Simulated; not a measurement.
# Calculated records

```cif
data_ge3h
_symmetry_space_group_name_H-M 'P 1'
_symmetry_Int_Tables_number 1
_cell_length_a 4.0008
_cell_length_b 4.0008
_cell_length_c 57.9000
_cell_angle_alpha 90.000
_cell_angle_beta 90.000
_cell_angle_gamma 90.000
_cell_volume 926.78
loop_
_atom_site_label
_atom_site_type_symbol
_atom_site_fract_x
_atom_site_fract_y
_atom_site_fract_z
_atom_site_occupancy
Ge1 Ge 0.00000 0.00000 0.36617 1
Ge2 Ge 0.00000 0.50000 0.39006 1
Ge3 Ge 0.50000 0.50000 0.41446 1
Ge4 Ge 0.50000 0.00000 0.43885 1
Ge5 Ge 0.00000 0.00000 0.46330 1
Ge6 Ge 0.00000 0.50000 0.48777 1
Ge7 Ge 0.50000 0.50000 0.51223 1
Ge8 Ge 0.50000 0.00000 0.53670 1
Ge9 Ge 0.00000 0.00000 0.56115 1
Ge10 Ge 0.00000 0.50000 0.58554 1
Ge11 Ge 0.50000 0.50000 0.60994 1
Ge12 Ge 0.50000 0.00000 0.63383 1
H13 H 0.30483 0.00000 0.35002 1
H14 H 0.69517 0.00000 0.35002 1
H15 H 0.19517 0.00000 0.64998 1
H16 H 0.80483 0.00000 0.64998 1
_calc_subject 'Ge3H (hydrogen-terminated (001) film, symmetric dihydride, 12 layers): band gap by G0W0 on HSE06'
_calc_method 'G0W0 on HSE06, plane waves, PAW; PAW set soft_1 (and 1 further level or step)'
_calc_program 'unnamed code'
_calc_settings_of_one_run 'cutoff 420 eV, 4×4×1 k-mesh, PAW set soft 1, empty bands 635, screening cutoff 45 eV, screening contour deformation, QP bands (v4, c4), strain 0, termination H'
_calc_cost '2 runs, 11 min in all on 1 × NVIDIA H100 80GB HBM3 (shared by 6 runs) with 3 threads of AMD EPYC 7R13 (Zen 3), shared host (the runs of this entry)'
_calc_notes 'In doubt: masses and optical values from hybrid runs of this build are listed as unsure (in some of the runs), which bears on the screening that GW takes from such a start. Values taken over the cell’s volume include its vacuum. The program’s warnings: device shed and metallic iterate. The structure was relaxed with PBEsol (ions only). Limits: coarse mesh for a sheet; no spin-orbit coupling. For the G0W0 step: the program’s warnings for this run: metallic iterate.'
_calc_hse06_gap_over_mesh_and_listed_points '1.426 eV, from k = Γ to k = (0.000, 0.500, 0.000)'
_calc_g0w0_hse06_gap_over_6_of_9_irreducible_mesh_points '1.392 eV, direct, at k = Γ'
_calc_gw_settings '4×4×1 mesh, 635 empty bands, screening to 45 eV, PAW set soft_1 files'
_calc_known_limits 'finite bands, screening cutoff and k mesh; no spin-orbit coupling in G0W0'
```

[Paths, hosts, dates, memory and timing lines, banners, echoed tables and standing remarks are left out of the program output.]

[Logs are printed without paths, hosts, clocks, repeated set-up lines and the standing remarks that a program may print on its own settings, such as how far it seeks lower states.]

[Runs of the session that timed out or met a known fault of the program may be left out.]

[Cells called generated may have been cut or substituted from an entry of the Crystallography Open Database or the Materials Project.]

[Hosts, paths, dates, database ids (printed as entryN), source tags and the programs' standing remarks are cut or masked in the printed files.]
